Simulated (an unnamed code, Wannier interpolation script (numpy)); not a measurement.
# honeycomb Sb sheet capped with Br on both sides: spin Hall conductivity from Wannier functions

How well does honeycomb Sb sheet capped with Br on both sides turn a charge current into a spin current?

Main program and level: unnamed code; PBE, plane waves, spinors with spin–orbit coupling; Wannier interpolation.

Most raw output is cut from this account.

## Step 1: The starting structure

The cell holds 4 atoms: 2 Sb and 2 Br. Cell: a = 5.097 Å, b = 5.097 Å, c = 18.330 Å, α = 90.0°, β = 90.0°, γ = 120.0°. own sheet built from covalent radii, 13 A of vacuum; start for a relaxation. Vacuum lies along c.

As a file:

```cif
data_structure
_symmetry_space_group_name_H-M 'P 1'
_symmetry_Int_Tables_number 1
_cell_length_a 5.0966
_cell_length_b 5.0966
_cell_length_c 18.3300
_cell_angle_alpha 90.000
_cell_angle_beta 90.000
_cell_angle_gamma 120.000
_cell_volume 412.33
loop_
_atom_site_label
_atom_site_type_symbol
_atom_site_fract_x
_atom_site_fract_y
_atom_site_fract_z
_atom_site_occupancy
Sb1 Sb 0.33333 0.66667 0.50409 1
Sb2 Sb 0.66667 0.33333 0.49591 1
Br3 Br 0.33333 0.66667 0.64539 1
Br4 Br 0.66667 0.33333 0.35461 1
```

 

## Step 2: Coarse relaxation

The built sheet is only a guess, so atoms and in-plane cell are relaxed first, cheaply: no spin–orbit coupling and a coarse mesh. The height of the cell is held.

Contents of input.yaml:

```yaml
crystal:
  lattice:
    - [5.096572, 0.0, 0.0]
    - [-2.548286, 4.413761, 0.0]
    - [0.0, 0.0, 18.33]
  atoms:
    - { symbol: Sb, position: [0.33333333, 0.66666667, 0.50409165] }
    - { symbol: Sb, position: [0.66666667, 0.33333333, 0.49590835] }
    - { symbol: Br, position: [0.33333333, 0.66666667, 0.64539007] }
    - { symbol: Br, position: [0.66666667, 0.33333333, 0.35460993] }
kpoints:
  mp_grid: { grid: [4, 4, 1] }
scf:
  occupations: { method: fermi_dirac, width: 0.05 }
  max_iter: 100
  lower_state_search: "off"
hamiltonian:
  xc: pbe
  pseudopotentials: { kind: paw, paw: { folder: soft_1 } }
relax:
  adjacent_minimum: "off"
  f_tol: 0.05
  max_steps: 40
  cell: { fix: [c, alpha, beta] }
```

Launch:

```sh
> dft run input.yaml --threads 4 --pin off --max-ram 10240MiB --backend cpu --events-out ev --progress --plain --runs-dir out
```

Run time: 4 s. Hardware: 4 threads of Intel Xeon 6975P-C (Granite Rapids), shared host; peak memory 0.67 GiB.

Relaxation path:

| step | energy less that of the first step (eV) | largest force component (eV/Å) | pressure (GPa) | volume (Å³) |
| --- | --- | --- | --- | --- |
| 1 | 0.0000 | 0.4696 | 0.34 | 412.33 |
| 2 | -0.1589 | 0.1722 | 0.22 | 426.82 |
| 3 | -0.1740 | 0.0432 | 0.08 | 430.89 |
| 4 | -0.1767 | 0.0501 | 0.01 | 435.13 |
| 5 | -0.1773 | 0.0406 | -0.02 | 437.76 |
| 6* | -0.1779 | 0.0410 | -0.02 | 437.76 |

Relaxation steps marked * repeat the geometry before them on a plane-wave basis chosen anew for their cell, so energy and pressure can jump there.

The run keeps the 12 symmetry operations that it works with, so distortions that break them were not tested.

| cell as run | before | after | change |
| --- | --- | --- | --- |
| a (Å) | 5.097 | 5.251 | +3.0 % |
| b (Å) | 5.097 | 5.251 | +3.0 % |

The atoms that moved most (Å, along periodic axes as changes of fractional coordinates times the final cell, across vacuum about the mean position):

| atom | dx | dy | dz | length |
| --- | --- | --- | --- | --- |
| Br4 | 0.000 | 0.000 | 0.141 | 0.141 |
| Br3 | 0.000 | 0.000 | -0.141 | 0.141 |
| Sb1 | 0.000 | 0.000 | -0.123 | 0.123 |
| Sb2 | 0.000 | 0.000 | 0.123 | 0.123 |

## Step 3: Relaxation

A finer mesh and a tighter force limit carry the relaxation on; a new start also renews the basis for the changed cell.

input.yaml, the sections that differ from step 2:

```yaml
crystal:
  lattice:
    - [5.2513609491, 0.0, 0.0]
    - [-2.6256804745, 4.5478119863, 0.0]
    - [0.0, 0.0, 18.33]
  atoms:
    - { symbol: Sb, position: [0.3333333333, 0.6666666667, 0.4973565303] }
    - { symbol: Sb, position: [0.6666666667, 0.3333333333, 0.5026434697] }
    - { symbol: Br, position: [0.3333333333, 0.6666666667, 0.6376732184] }
    - { symbol: Br, position: [0.6666666667, 0.3333333333, 0.3623267816] }
kpoints:
  mp_grid: { grid: [5, 5, 1] }
relax:
  adjacent_minimum: "off"
  f_tol: 0.01
  max_steps: 60
  cell: { fix: [c, alpha, beta] }
# scf, hamiltonian: as in step 2
```

Wall time 3.2 s (4 threads); peak memory 0.74 GiB.

The steps of the relaxation:

| step | energy less that of the first step (eV) | largest force component (eV/Å) | pressure (GPa) | volume (Å³) |
| --- | --- | --- | --- | --- |
| 1 | 0.0000 | 0.0627 | -0.06 | 437.76 |
| 2 | 0.0063 | 0.0938 | -0.01 | 436.12 |
| 3 | 0.0082 | 0.3016 | 0.20 | 436.66 |
| 4 | -0.0006 | 0.0028 | -0.01 | 436.88 |
| 5* | -0.0006 | 0.0028 | -0.01 | 436.88 |

Relaxation steps marked * repeat the geometry before them on a plane-wave basis chosen anew for their cell, so energy and pressure can jump there. Relaxation steps 2, 3 were tried and not accepted.

Forces are held to the 12 operations that the run works with; a distortion that breaks them can't arise in this run.

| cell as run | before | after | change |
| --- | --- | --- | --- |
| a (Å) | 5.251 | 5.246 | -0.1 % |
| b (Å) | 5.251 | 5.246 | -0.1 % |

Final coordinates:

```xyz
4
Lattice="5.2461 0.0000 0.0000 -2.6230 4.5432 0.0000 0.0000 0.0000 18.3300" Properties=species:S:1:pos:R:3
Sb    0.0000    3.0288    9.1241
Sb    2.6230    1.5144    9.2059
Br    0.0000    3.0288   11.6907
Br    2.6230    1.5144    6.6393
```

## Step 4: The state with spin–orbit coupling

A spin Hall current needs spin–orbit coupling here, so the states are spinors from the start. The run fixes the density and the energy scale for the windows of the Wannier step. A path through the zone is solved too, as a test for the model.

Contents of input.yaml:

```yaml
crystal:
  lattice:
    - [5.2460581362, 0.0, 0.0]
    - [-2.6230290681, 4.5432196157, 0.0]
    - [0.0, 0.0, 18.33]
  atoms:
    - { symbol: Sb, position: [0.3333333333, 0.6666666667, 0.4977680333] }
    - { symbol: Sb, position: [0.6666666667, 0.3333333333, 0.5022319667] }
    - { symbol: Br, position: [0.3333333333, 0.6666666667, 0.6377916941] }
    - { symbol: Br, position: [0.6666666667, 0.3333333333, 0.3622083059] }
kpoints:
  mp_grid: { grid: [5, 5, 1] }
  band_path:
    path:
      - [0.0, 0.0, 0.0]
      - [0.5, 0.0, 0.0]
      - [0.3333333333, 0.3333333333, 0.0]
      - [0.0, 0.0, 0.0]
    npoints: 15
scf:
  occupations: { method: fermi_dirac, width: 0.05 }
  n_extra_bands: 10
  max_iter: 120
  lower_state_search: "off"
hamiltonian:
  xc: pbe
  pseudopotentials: { kind: paw_fr, paw: { folder: soft_1 } }
magnetization:
  noncollinear: true
  spin_orbit: true
output:
  write_bands: true
  eigenvalues: true
checkpoint:
  write: ck
```

Elapsed: 19 s, on 4 threads; peak memory 1.9 GiB.

Read from the output:

```
Fermi energy                      : -1.581 eV
gap, the smaller of mesh and path : 0.408 eV
```

The run, held to time reversal, converged; its Fermi energy lies at -1.58 eV on this program's zero.

## Step 5: Topological invariants

The run restarts from the converged density, follows the filled states over planes of the zone, and reads parities where the symmetry of the state allows it.

input.yaml, as its differences from that of step 4:

```diff
@@ -12,9 +12,2 @@
   mp_grid: { grid: [5, 5, 1] }
-  band_path:
-    path:
-      - [0.0, 0.0, 0.0]
-      - [0.5, 0.0, 0.0]
-      - [0.3333333333, 0.3333333333, 0.0]
-      - [0.0, 0.0, 0.0]
-    npoints: 15
 scf:
@@ -30,6 +23,5 @@
   spin_orbit: true
+checkpoint:
+  read: ck
 output:
-  write_bands: true
-  eigenvalues: true
-checkpoint:
-  write: ck
+  topological_invariants: true
```

Elapsed: 14 s, on 4 threads; peak memory 1.6 GiB; 51 s of CPU time.

Planes of the zone:

| normal | place | result |
| --- | --- | --- |
| b3 | centre | ν = 1 |

Odd-parity filled bands at the time-reversal-invariant points:

| k | odd bands |
| --- | --- |
| (0.0, 0.0, 0.0) | 20 |
| (0.0, 0.5, 0.0) | 22 |
| (0.5, 0.0, 0.0) | 22 |
| (0.5, 0.5, 0.0) | 22 |

The Z₂ index is 1: the filled bands are those of a quantum spin Hall system, with protected edge states across the direct gap.

## Step 6: The Wannier set

Hall sums need up to millions of k-points, far too many to solve directly. Wannier functions carry the Hamiltonian from a coarse mesh to any point. States in the frozen window are kept exactly on the mesh, and the wide outer window gives the s and p orbitals states to project on.

Trial orbitals: Sb 5s, Sb 5p, Br 4s and Br 4p (32 spinor functions). The windows are counted from -1.42 eV, midway between the highest filled and the lowest empty state of the run before: outer to 10.0 eV above it, frozen to 1.7 eV.

input.yaml, as its differences from that of step 5:

```diff
@@ -26,2 +26,10 @@
 output:
-  topological_invariants: true
+  wannier:
+    kmesh: [3, 3, 1]
+    projections:
+      - { species: Sb, l: s, shell: 5 }
+      - { species: Sb, l: p, shell: 5 }
+      - { species: Br, l: s, shell: 4 }
+      - { species: Br, l: p, shell: 4 }
+    seedname: w
+    disentanglement: { window: [-17.06, 8.58], frozen_window: [-17.06, 0.3] }
```

Run time: 26 s. Hardware: 4 threads; peak memory 2.2 GiB.

The run warns that some states missed the solver's threshold; the test on the path below shows whether that reached the model.

The run wrote the overlaps, projections and energies for the next step.

## Step 7: Berry-phase sums

The spin Berry curvature peaks sharply where spin–orbit coupling splits states near the Fermi energy, so the sum is repeated on finer meshes, and a temperature smooths the occupation step.

A script picks the subspace from the projections, lowers the spread by a short descent, and takes spin and orbital operators from the orthonormalised projections. Pairs of states closer than 0.02 eV are damped in the spin and orbital sums (the key broadening serves the optics alone). Meshes are rounded to multiples of the Wannier mesh, and the results are averaged over the point group, which imposes its zeros and equalities. The tops of the windows are set anew from the energies on the Wannier mesh. The cell holds 18.3 Å along the normal, vacuum included. Logs give S/cm of that cell; tables and results give the sheet's conductance, and components with a current or field along the normal have no meaning.

Contents of berry.in:

```
seed = w
model = projections
fermi_energy = -1.42025
temperature = 100
threads = 4
meshes = 36 36 1  78 78 1  114 114 1
reduce_mesh = true
outer_window = -17.06 8.39
frozen_window = -17.06 0.56
subspace_iterations = 15
spread_steps = 150
start = atomic
broadening = 0.1
bands_file = bands.tsv
path = 0 0 0  0.5 0 0  0.33333333 0.33333333 0  0 0 0
check_window = 1.7
```

Launch:

```sh
> python berry.py berry.in
```

Wall time 2.7 s (4 threads); peak memory 0.11 GiB.

The model misses the run's bands near the Fermi energy by more than 50 meV r.m.s. or 400 meV, so its sums are not taken as properties.

Numbers from this step:

```
least singular value of the projections            : 0.5413
miss along the path near the Fermi energy, r.m.s.  : 0.05232 eV
miss along the path near the Fermi energy, largest : 0.1634 eV
```

## Step 8: Outcome

| Quantity | Value |
| --- | --- |
| Hall conductivities | none obtained |

What this shows: No Hall value is taken from this chain: the model missed its limits, as told above.

[Logs and program files are shortened in this print: banners, set-up blocks, solver, clock and traceback lines can be left out without a mark of their own.]

[Logs are printed without paths, hosts, clocks, repeated set-up lines and the standing remarks that a program may print on its own settings, such as how far it seeks lower states.]

[Hosts, paths, dates, database ids (printed as entryN), source tags and the programs' standing remarks are cut or masked in the printed files.]

[Where a cell is said to come from a database of computed structures, the database is the Materials Project.]

[Lattice constants of own cells that a recipe calls measured were typed without a cited source.]
